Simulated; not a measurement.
Computed results, one entry a study.

```
Simulated STM of Mo(110)-(rectangular two-atom cell)-Li, hollow site
1.0
     4.45477    0.00000    0.00000
     0.00000    3.15000    0.00000
     0.00000    0.00000   26.12683
Mo Li
8 1
Direct
  0.00000 0.00000 0.32534
  0.50000 0.50000 0.32534
  0.00000 0.50000 0.41059
  0.50000 0.00000 0.41059
  0.00003 0.00000 0.49618
  0.50003 0.50000 0.49646
  0.99996 0.50000 0.57812
  0.49993 0.00000 0.58232
  0.00000 0.00000 0.66595
# method: plane-wave DFT, PBE, built-in PAW; Tersoff-Hamann images (and 3 further levels or steps)
# program: unnamed code
# settings of one run: cutoff 420 eV, 14×20×1 k-mesh, Fermi-Dirac occupations, smearing width 0.05 eV, surface Mo(110)-(rectangular two-atom cell)-Li, hollow site, biases (-0.1, -0.5, -1, 0.1, 0.5, 1) V, heights (3, 5) Å, PAW set soft 2
# cost: 6 runs, 12 min in all on 4 threads of Arm Neoverse V1, shared host (the runs of this entry)
# notes: The program’s warnings: xc potential rough in thin density. Windows of 0.1 eV or less hold few states of the mesh, so their images are sensitive to sampling. The in-plane cell was held at the value typed in, not relaxed. Spin-orbit coupling is left out, which matters for the bands of elements this heavy.
# work function: 2.32 eV
# filled states, sample bias -0.1 V, setpoint the mean density at 3 Å: corrugation 0.14 Å, highest over Mo
# filled states, sample bias -0.1 V, setpoint the mean density at 5 Å: corrugation 0.032 Å, highest over Mo
# filled states, sample bias -0.5 V, setpoint the mean density at 3 Å: corrugation 0.17 Å, highest over Mo
# filled states, sample bias -0.5 V, setpoint the mean density at 5 Å: corrugation 0.048 Å, highest over Mo
# filled states, sample bias -1 V, setpoint the mean density at 3 Å: corrugation 0.18 Å, highest over Mo
# filled states, sample bias -1 V, setpoint the mean density at 5 Å: corrugation 0.048 Å, highest over Mo
# empty states, sample bias +0.1 V, setpoint the mean density at 3 Å: corrugation 0.23 Å, highest over Mo
# empty states, sample bias +0.1 V, setpoint the mean density at 5 Å: corrugation 0.062 Å, highest over Mo
# empty states, sample bias +0.5 V, setpoint the mean density at 3 Å: corrugation 0.25 Å, highest over Mo
# empty states, sample bias +0.5 V, setpoint the mean density at 5 Å: corrugation 0.056 Å, highest over Mo
# empty states, sample bias +1 V, setpoint the mean density at 3 Å: corrugation 0.32 Å, highest over Mo
# empty states, sample bias +1 V, setpoint the mean density at 5 Å: corrugation 0.069 Å, highest over Mo
```

[Logs are printed without paths, hosts, clocks, repeated set-up lines and the standing remarks that a program may print on its own settings, such as how far it seeks lower states.]

[Hosts, paths, dates, database ids (printed as entryN), source tags and the programs' standing remarks are cut or masked in the printed files.]
